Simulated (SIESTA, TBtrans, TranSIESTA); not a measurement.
# Transport through CO in line between two Os chains (relaxed at zero bias, lead layers held), part 5 of 5

Aim: the current through CO in line between two Os chains (relaxed at zero bias, lead layers held) as the bias grows, with the potential solved under bias. The current runs along the third cell vector; the first and last atoms are layers of the leads.

SIESTA 5.4.2, TranSIESTA 5.4.2 and TBtrans 5.4.2; PBE, numerical atomic orbitals (DZP), PseudoDojo norm-conserving files converted to PSML; Green functions with half-infinite leads (the session's first sound run).

So far, transmission at the Fermi level: step 5 (transmission at zero bias) 0.973; step 7 (bias 0.3 V) 0.954; step 9 (bias 0.6 V) 0.939; step 11 (bias 0.9 V) 0.928; step 12 (bias 1.2 V) 0.921.

## 15. Transmission and current under bias, case bias reversed, bias -0.3 V

This step: PBE, numerical atomic orbitals (DZP), PseudoDojo norm-conserving files converted to PSML; open system by non-equilibrium Green functions (TBtrans 5.4.2).

Contents of TBT.fdf:

```
TS.Voltage -0.3 eV
%block TBT.k
  1 0 0 0.0
  0 1 0 0.0
  0 0 1 0.0
%endblock TBT.k
%block TBT.Contour.line
  from -2.0125 eV to 2.0125 eV
  delta 0.025 eV
  method mid-rule
%endblock TBT.Contour.line
TBT.T.Bulk true
TBT.DOS.Gf true
TBT.T.Eig 3
TBT.Elecs.Eta 0.0001 eV
TBT.DOS.A true
TBT.Current.Orb true
%include DEV.fdf
```

Launch:

```bash
$ OMP_NUM_THREADS=1 mpirun -n 4 tbtrans TBT.fdf > reverse.tbt-0.3.out
```

Output:

```text
[set-up: chosen lines alone; mixer, timer, moment and ruler lines and repeats of a warning are left out throughout]
                           *  WELCOME TO TBtrans  *
reinit: Reading from file TBT.fdf
reinit: System Label: DEV
tbt: Number of transport k-points = 1
tbt: Electronic temperature (reference)             =  300.0000 K
tbt: Voltage                                        =   -0.3000 Volts
tbt:           >> Electrodes <<
tbt: >> Left
tbt:   Chemical shift                               =   -0.150000 eV
tbt:   Electronic temperature                       =  300.000000 K
[...]
tbt:   Chemical shift                               =    0.150000 eV
tbt:   Electronic temperature                       =  300.000000 K
tbt:   Electrode self-energy imaginary Eta          =  0.1000E-03 eV
ts:              >> TBtrans contour <<
 Left principal cell is perfect!
 Right principal cell is perfect!
Region (6): [A]-device
  [ 5 -- 10 ]
  [ 1 -- 4 ]
  [ 5 -- 8 ]
  [ 11 -- 14 ]
  [ 7 -- 10 ]
Region (2): [TRI] device region
tbt: [memory] sum of electrode and sparse: 1.281 MB
tbt: Estimated file size of DEV.TBT.nc: 5.225 MB
[...]
Currents (ensure entire Fermi function window):
Left -> Right, V [V] / I [A]: -.300000     V / -.115939E-04 A
Left -> Right, V [V] / P [W]: -.300000     V / -.174732E-05 W
```

Run time: 2.6 s. Hardware: 4 MPI ranks of Arm Neoverse V2, shared host; peak memory 0.2 GiB.

One spin; bias -0.3 V. Table of transmission by energy, zero at the mean Fermi level:

energy (eV), transmission and a bar from the least value:
```
   -2.000       0.91 
   -1.900       0.94 ###
   -1.800       0.96 #####
   -1.700       0.97 #######
   -1.600       0.98 ########
   -1.500       0.98 #########
   -1.400       0.99 #########
   -1.300       0.99 #########
   -1.200       0.99 #########
   -1.100       0.99 #########
   -1.000       0.99 #########
   -0.900       0.99 #########
   -0.800       0.99 #########
   -0.700       0.99 #########
   -0.600       0.99 #########
   -0.500       0.99 #########
   -0.400       0.98 #########
   -0.300       0.99 #########
   -0.200       0.99 #########
   -0.100       0.99 #########
    0.000       1.00 ##########
    0.100       1.00 ###########
    0.200       1.02 ############
    0.300       1.03 ##############
    0.400       1.05 ################
    0.500       1.06 ##################
    0.600       1.08 ####################
    0.700       1.10 ######################
    0.800       1.12 ########################
    0.900       1.14 ##########################
    1.000       1.15 ############################
    1.100       1.17 ##############################
    1.200       1.14 ###########################
    1.300       1.14 ###########################
    1.400       1.14 ##########################
    1.500       1.12 #########################
    1.600       1.10 ######################
    1.700       1.08 ####################
    1.800       1.06 #################
    1.900       1.03 ##############
    2.000       1.01 ############
```

The current is -23.2 μA for both spins, so I/V is 0.998 G0. TBtrans prints one spin, half of that. By hand: Landauer's sum over the window from -0.15 to 0.15 eV: T at five even points is 0.988, 0.992, 0.996, 1.00, 1.01, Simpson's rule gives a mean of 0.997, and I ≈ 77.48 µS × 0.997 × -0.3 V = -23.2 μA, with sharp Fermi edges.

## 16. Transmission and current under bias, case bias reversed, bias -0.6 V

The self-consistent run for this step, of the same form as before, is left out; it ended after 33 cycles with 0.063 electron out of balance.

Edit TBT.fdf of step 15 so:

```diff
@@ -1,2 +1,2 @@
-TS.Voltage -0.3 eV
+TS.Voltage -0.6 eV
 %block TBT.k
```

Launch:

```bash
$ OMP_NUM_THREADS=1 mpirun -n 4 tbtrans TBT.fdf > reverse.tbt-0.6.out
```

Output:

```text
[set-up: chosen lines alone; mixer, timer, moment and ruler lines and repeats of a warning are left out throughout]
                           *  WELCOME TO TBtrans  *
reinit: Reading from file TBT.fdf
reinit: System Label: DEV
tbt: Number of transport k-points = 1
tbt: Electronic temperature (reference)             =  300.0000 K
tbt: Voltage                                        =   -0.6000 Volts
tbt:           >> Electrodes <<
tbt: >> Left
tbt:   Chemical shift                               =   -0.300000 eV
tbt:   Electronic temperature                       =  300.000000 K
[...]
tbt:   Chemical shift                               =    0.300000 eV
tbt:   Electronic temperature                       =  300.000000 K
tbt:   Electrode self-energy imaginary Eta          =  0.1000E-03 eV
ts:              >> TBtrans contour <<
 Left principal cell is perfect!
 Right principal cell is perfect!
Region (6): [A]-device
  [ 5 -- 10 ]
  [ 1 -- 4 ]
  [ 5 -- 8 ]
  [ 11 -- 14 ]
  [ 7 -- 10 ]
Region (2): [TRI] device region
tbt: [memory] sum of electrode and sparse: 1.281 MB
tbt: Estimated file size of DEV.TBT.nc: 5.225 MB
[...]
Currents (ensure entire Fermi function window):
Left -> Right, V [V] / I [A]: -.600000     V / -.238405E-04 A
Left -> Right, V [V] / P [W]: -.600000     V / -.723929E-05 W
```

Run time: 2.6 s. Hardware: 4 MPI ranks; peak memory 0.2 GiB.

One spin; bias -0.6 V. Table of transmission by energy, zero at the mean Fermi level:

energy (eV), transmission and a bar from the least value:
```
   -2.000       0.86 
   -1.900       0.88 ##
   -1.800       0.90 ###
   -1.700       0.91 ####
   -1.600       0.92 #####
   -1.500       0.92 ######
   -1.400       0.93 #######
   -1.300       0.94 ########
   -1.200       0.95 ########
   -1.100       0.95 #########
   -1.000       0.96 ##########
   -0.900       0.97 ##########
   -0.800       0.97 ###########
   -0.700       0.98 ###########
   -0.600       0.98 ###########
   -0.500       0.98 ############
   -0.400       0.99 ############
   -0.300       1.00 #############
   -0.200       1.00 ##############
   -0.100       1.01 ##############
    0.000       1.02 ###############
    0.100       1.04 #################
    0.200       1.05 ##################
    0.300       1.07 ####################
    0.400       1.08 #####################
    0.500       1.10 #######################
    0.600       1.12 #########################
    0.700       1.13 ##########################
    0.800       1.15 ###########################
    0.900       1.16 #############################
    0.950       1.18 ##############################
    1.000       1.13 ##########################
    1.100       1.14 ###########################
    1.200       1.14 ##########################
    1.300       1.13 #########################
    1.400       1.11 #######################
    1.500       1.08 #####################
    1.600       1.06 ###################
    1.700       1.03 ################
    1.800       1.00 ##############
    1.900       0.98 ###########
    2.000       0.96 #########
```

The current is -47.7 μA for both spins, so I/V is 1.03 G0. TBtrans prints one spin, half of that.

## 17. The open system under bias, case bias reversed, bias -0.9 V

This step: PBE, numerical atomic orbitals (DZP), PseudoDojo norm-conserving files converted to PSML; open system by non-equilibrium Green functions (TranSIESTA 5.4.2).

The bias moves on to -0.9 V from the last converged density.

Contents of DEV.fdf:

```
SystemLabel DEV
NumberOfAtoms 14
NumberOfSpecies 3
%block ChemicalSpeciesLabel
  1 76 Os
  2 6 C
  3 8 O
%endblock ChemicalSpeciesLabel
LatticeConstant 1.0 Ang
%block LatticeVectors
  9.000000 0.000000 0.000000
  0.000000 9.000000 0.000000
  0.000000 0.000000 29.626900
%endblock LatticeVectors
AtomicCoordinatesFormat Ang
%block AtomicCoordinatesAndAtomicSpecies
  4.500000 4.500000 1.140000 1
  4.500000 4.500000 3.420000 1
  4.500000 4.500000 5.700000 1
  4.500000 4.500000 7.980000 1
  4.500000 4.500000 10.142804 1
  4.500000 4.500000 12.379856 1
  4.500000 4.500000 14.177936 2
  4.500000 4.500000 15.393354 3
  4.500000 4.500000 17.323839 1
  4.500000 4.500000 19.470920 1
  4.500000 4.500000 21.646900 1
  4.500000 4.500000 23.926900 1
  4.500000 4.500000 26.206900 1
  4.500000 4.500000 28.486900 1
%endblock AtomicCoordinatesAndAtomicSpecies
XC.Functional GGA
XC.Authors PBE
PAO.BasisSize DZP
PAO.EnergyShift 0.01 Ry
PAO.SplitNorm 0.15
Mesh.Cutoff 300 Ry
ElectronicTemperature 300 K
Spin non-polarized
MaxSCFIterations 120
SCF.MustConverge true
SCF.DM.Tolerance 0.002
SCF.H.Tolerance 0.03 eV
TS.SCF.DM.Tolerance 0.0001
TS.SCF.H.Tolerance 3.675e-04 Ry
SCF.Mixer.Method Pulay
SCF.Mixer.Weight 0.1
SCF.Mixer.History 4
WriteMullikenPop 1
%block kgrid.MonkhorstPack
  1 0 0 0.0
  0 1 0 0.0
  0 0 6 0.0
%endblock kgrid.MonkhorstPack
%block TS.Elecs
  Left
  Right
%endblock TS.Elecs
%block TS.Elec.Left
  HS ELEC.TSHS
  DM-init bulk
  chemical-potential Left
  semi-inf-direction -A3
  electrode-position 1
  bulk true
  Eta 0.0001 eV
  Out-of-core true
  tbt.Out-of-core false
%endblock TS.Elec.Left
%block TS.Elec.Right
  HS ELEC.TSHS
  DM-init bulk
  chemical-potential Right
  semi-inf-direction +A3
  electrode-position end -1
  bulk true
  Eta 0.0001 eV
  Out-of-core true
  tbt.Out-of-core false
%endblock TS.Elec.Right
%block TS.ChemPots
  Left
  Right
%endblock TS.ChemPots
%block TS.ChemPot.Left
  mu V/2
  contour.eq
    begin
      C-Left
      T-Left
    end
%endblock TS.ChemPot.Left
%block TS.Contour.C-Left
  part circle
  from -110.0 eV + V/2 to -10 kT + V/2
  points 40
  method g-legendre
%endblock TS.Contour.C-Left
%block TS.Contour.T-Left
  part tail
  from prev to inf
  points 10
  method g-fermi
%endblock TS.Contour.T-Left
%block TS.ChemPot.Right
  mu -V/2
  contour.eq
    begin
      C-Right
      T-Right
    end
%endblock TS.ChemPot.Right
%block TS.Contour.C-Right
  part circle
  from -110.0 eV - V/2 to -10 kT - V/2
  points 40
  method g-legendre
%endblock TS.Contour.C-Right
%block TS.Contour.T-Right
  part tail
  from prev to inf
  points 10
  method g-fermi
%endblock TS.Contour.T-Right
TS.Elecs.Neglect.Principal true
TS.Contours.Eq.Pole 2.5 eV
%block TS.Contours.nEq
  neq
%endblock TS.Contours.nEq
%block TS.Contour.nEq.neq
  part line
  from -|V|/2 - 5 kT to |V|/2 + 5 kT
  delta 0.02 eV
  method mid-rule
%endblock TS.Contour.nEq.neq
SaveElectrostaticPotential true
DM.UseSaveDM true
SolutionMethod transiesta
TS.Voltage -0.9 eV
TS.SCF.dQ.Converge false
TS.Contours.nEq.Eta 0.005 eV
```

Launch:

```bash
$ OMP_NUM_THREADS=1 mpirun -n 4 siesta DEV.fdf > reverse.scf-0.9.out
```

Output:

```text
[...]
initatomlists: Number of atoms, orbitals, and projectors:     14   254   405
siesta: k-grid: Number of k-points = 4
ts: Voltage                                         =   -0.9000 Volts
Attempting to read DM, EDM from TSDE file... Succeeded...
InitMesh: MESH = 96 x 96 x 320 = 2949120
[...]
iscf     Eharris(eV)        E_KS(eV)     FreeEng(eV)     dDmax    Ef(eV) dHmax(eV)
[...]
ts-scf:   38   -40914.260415   -40914.260563   -40914.260563  0.000133 -4.233181  0.003642
ts-q:    73.209    62.869     0.983    62.869     1.002  0.626E-01
[...]
ts-q:    73.210    62.869     0.983    62.869     1.002  0.633E-01
ts-scf:   41   -40914.259656   -40914.261491   -40914.261491  0.000057 -4.233181  0.002698
[...]
SCF Convergence by DM+H criterion
max |DM_out - DM_in|         :     0.0000567914
max |H_out - H_in|      (eV) :     0.0026983860
     Q(TS) - Q(dev)          :     0.0633350385
SCF cycle converged after 41 iterations
Total charge                  [Q]  :    202.06334
Excess charge                [dQ]  :  6.33350E-02
siesta:         Total =  -33569.296628
siesta:         Fermi =      -4.233181
dhscf: Vacuum level (max, mean) =    0.541672    0.044908 eV
Job completed
```

It took 33 s on 4 MPI ranks; peak memory 1.1 GiB.

The potential energy less that at 0 V, bias -0.9 V oscillates, so the rows of the table below give means over windows of 2.41 Å about each position, cut where the curve ends. Its maxima inside the range that stand out by 2 % of the span (Å: eV): 5.9: -0.407, 9.1: -0.392, 11.5: -0.331, 17.3: 0.514, 19.5: 0.473, 21.5: 0.440. Its minima: 8.0: -0.430, 10.1: -0.457, 12.4: -0.516, 18.6: 0.350, 20.4: 0.412, 23.8: 0.412.

Electrostatic, mean over the points within 1.5 Å of the atoms' projections. Potential energy less that at 0 V, bias -0.9 V against z; means over each step:

| z (Å) | potential energy less that at 0 V, bias -0.9 V (eV) |
| --- | --- |
| 1.21 | -0.439 |
| 3.62 | -0.419 |
| 6.03 | -0.409 |
| 8.44 | -0.414 |
| 10.85 | -0.389 |
| 13.26 | -0.371 |
| 15.67 | 0.0517 |
| 18.08 | 0.416 |
| 20.48 | 0.435 |
| 22.90 | 0.420 |
| 25.30 | 0.418 |
| 27.72 | 0.436 |

The open region is not held to a fixed charge; it ends 0.063 electron over neutrality, which can shift levels.

## 18. Transmission and current under bias, case bias reversed, bias -0.9 V

This step: PBE, numerical atomic orbitals (DZP), PseudoDojo norm-conserving files converted to PSML; open system by non-equilibrium Green functions (TBtrans 5.4.2).

Edit TBT.fdf of step 16 so:

```diff
@@ -1,2 +1,2 @@
-TS.Voltage -0.6 eV
+TS.Voltage -0.9 eV
 %block TBT.k
```

Launch:

```bash
$ OMP_NUM_THREADS=1 mpirun -n 4 tbtrans TBT.fdf > reverse.tbt-0.9.out
```

Output:

```text
[set-up: chosen lines alone; mixer, timer, moment and ruler lines and repeats of a warning are left out throughout]
                           *  WELCOME TO TBtrans  *
reinit: Reading from file TBT.fdf
reinit: System Label: DEV
tbt: Number of transport k-points = 1
tbt: Electronic temperature (reference)             =  300.0000 K
tbt: Voltage                                        =   -0.9000 Volts
tbt:           >> Electrodes <<
tbt: >> Left
tbt:   Chemical shift                               =   -0.450000 eV
tbt:   Electronic temperature                       =  300.000000 K
[...]
tbt:   Chemical shift                               =    0.450000 eV
tbt:   Electronic temperature                       =  300.000000 K
tbt:   Electrode self-energy imaginary Eta          =  0.1000E-03 eV
ts:              >> TBtrans contour <<
 Left principal cell is perfect!
 Right principal cell is perfect!
Region (6): [A]-device
  [ 5 -- 10 ]
  [ 1 -- 4 ]
  [ 5 -- 8 ]
  [ 11 -- 14 ]
  [ 7 -- 10 ]
Region (2): [TRI] device region
tbt: [memory] sum of electrode and sparse: 1.281 MB
tbt: Estimated file size of DEV.TBT.nc: 5.225 MB
[...]
Currents (ensure entire Fermi function window):
Left -> Right, V [V] / I [A]: -.900000     V / -.367751E-04 A
Left -> Right, V [V] / P [W]: -.900000     V / -.169322E-04 W
```

The job ended after 2.6 s (4 MPI ranks; peak memory 0.2 GiB).

One spin; bias -0.9 V. Transmission against energy, zero at the mean Fermi level:

energy (eV), transmission and a bar from the least value:
```
   -2.000       0.80 
   -1.900       0.82 ##
   -1.800       0.83 ###
   -1.700       0.85 ####
   -1.600       0.86 #####
   -1.500       0.87 #####
   -1.400       0.88 ######
   -1.300       0.89 #######
   -1.200       0.90 ########
   -1.100       0.92 #########
   -1.000       0.93 ##########
   -0.900       0.94 ###########
   -0.800       0.95 ############
   -0.700       0.96 #############
   -0.600       0.97 #############
   -0.500       0.98 ##############
   -0.400       1.00 ###############
   -0.300       1.01 ################
   -0.200       1.02 #################
   -0.100       1.04 ##################
    0.000       1.05 ###################
    0.100       1.07 #####################
    0.200       1.09 ######################
    0.300       1.10 #######################
    0.400       1.12 #########################
    0.500       1.14 ##########################
    0.600       1.15 ###########################
    0.700       1.17 ############################
    0.800       1.19 ##############################
    0.900       1.15 ###########################
    1.000       1.15 ###########################
    1.100       1.14 ##########################
    1.200       1.13 #########################
    1.300       1.10 #######################
    1.400       1.08 #####################
    1.500       1.05 ###################
    1.600       1.02 #################
    1.700       0.99 ###############
    1.800       0.96 ############
    1.900       0.94 ###########
    2.000       0.92 #########
```

The current is -73.6 μA for both spins, so I/V is 1.05 G0. TBtrans prints one spin, half of that.

## 19. The series together

The series side by side:

| bias (V) | current (A, both spins) |
| --- | --- |
| -0.9 | -7.36e-5 |
| -0.6 | -4.77e-5 |
| -0.3 | -2.32e-5 |
| 0.3 | 2.22e-5 |
| 0.6 | 4.39e-5 |
| 0.9 | 6.55e-5 |
| 1.2 | 8.76e-5 |

The runs together. The transmission by energy, zero at the mean Fermi level:

| energy (eV) | -0.9 | -0.6 | -0.3 | 0.6 | 0.9 | 1.2 |
| --- | --- | --- | --- | --- | --- | --- |
| -2.000 | 0.796 | 0.861 | 0.910 | 0.972 | 0.960 | 0.925 |
| -1.800 | 0.834 | 0.895 | 0.955 | 1.07 | 1.07 | 1.04 |
| -1.600 | 0.857 | 0.917 | 0.978 | 1.12 | 1.14 | 1.14 |
| -1.450 | 0.874 | 0.929 | 0.986 | 1.13 | 1.16 | 1.17 |
| -1.400 | 0.880 | 0.932 | 0.987 | 1.13 | 1.16 | 1.18 |
| -1.200 | 0.904 | 0.947 | 0.991 | 1.12 | 1.15 | 1.17 |
| -1.000 | 0.928 | 0.960 | 0.992 | 1.08 | 1.11 | 1.13 |
| -0.800 | 0.951 | 0.971 | 0.991 | 1.04 | 1.06 | 1.08 |
| -0.600 | 0.972 | 0.980 | 0.988 | 1.01 | 1.01 | 1.02 |
| -0.400 | 0.995 | 0.990 | 0.985 | 0.976 | 0.975 | 0.977 |
| -0.200 | 1.02 | 1.00 | 0.987 | 0.953 | 0.946 | 0.943 |
| 0.000 | 1.05 | 1.02 | 0.996 | 0.939 | 0.928 | 0.921 |
| 0.200 | 1.09 | 1.05 | 1.02 | 0.938 | 0.923 | 0.912 |
| 0.400 | 1.12 | 1.08 | 1.05 | 0.955 | 0.934 | 0.921 |
| 0.600 | 1.15 | 1.12 | 1.08 | 0.988 | 0.965 | 0.949 |
| 0.800 | 1.19 | 1.15 | 1.12 | 1.04 | 1.02 | 0.999 |
| 0.950 | 1.15 | 1.18 | 1.14 | 1.09 | 1.06 | 1.05 |
| 1.000 | 1.15 | 1.13 | 1.15 | 1.10 | 1.08 | 1.07 |
| 1.100 | 1.14 | 1.14 | 1.17 | 1.13 | 1.12 | 1.11 |
| 1.200 | 1.13 | 1.14 | 1.14 | 1.16 | 1.15 | 1.15 |
| 1.400 | 1.08 | 1.11 | 1.14 | 1.21 | 1.23 | 1.23 |
| 1.600 | 1.02 | 1.06 | 1.10 | 1.22 | 1.28 | 1.31 |
| 1.800 | 0.959 | 1.00 | 1.06 | 1.24 | 1.29 | 1.35 |
| 2.000 | 0.919 | 0.959 | 1.01 | 1.23 | 1.29 | 1.32 |

## 20. Current against voltage, case bias reversed

This step: PBE, numerical atomic orbitals (DZP), PseudoDojo norm-conserving files converted to PSML; open system by non-equilibrium Green functions (SIESTA post-processed).

Table of current through one cell, both spins by bias:

| bias (V) | self-consistent (μA) | from the zero-bias transmission (μA) |
| --- | --- | --- |
| 0.000 | 0 | 0 |
| -0.300 | -23.2 | -22.7 |
| -0.600 | -47.7 | -45.5 |
| -0.900 | -73.6 | -68.6 |

## 21. Summary of results

| Quantity | Value |
| --- | --- |
| conductance, first run | 0.974 G₀ |
| largest force component left on a free atom in the relaxation shown, at its settings | 0.00434 eV/Å |
| current at 1.2 V, first run | 87.6 μA |
| current at -0.9 V, bias reversed | -73.6 μA |

What this shows: The junction conducts 0.974 G0 at zero bias and carries 87.6 μA at 1.2 V. At ±0.9 V the two polarities differ by a factor of 1.12. The junction passes 16 % of what the lead's channels allow. At 1.2 V the self-consistent current is 0.95 times what the zero-bias transmission gives. No spin polarisation was allowed, although thin structures of Os can carry moments. The leads are evenly spaced chains of single atoms, an idealisation: real ones can dimerise or buckle, and some carry moments. Spin-orbit coupling is left out. Of the session's 28 records, 10 are not shown: repeated electrode runs and relaxations, cycles of the same form as earlier ones, some side tests of settings, or summaries that rest on unsound runs.

[Logs are printed without paths, hosts, clocks, repeated set-up lines and the standing remarks that a program may print on its own settings, such as how far it seeks lower states.]

[Hosts, paths, dates, database ids (printed as entryN), source tags and the programs' standing remarks are cut or masked in the printed files.]

[The hand estimate by Mott's formula is printed only where it lies within 25 % of the full integral.]
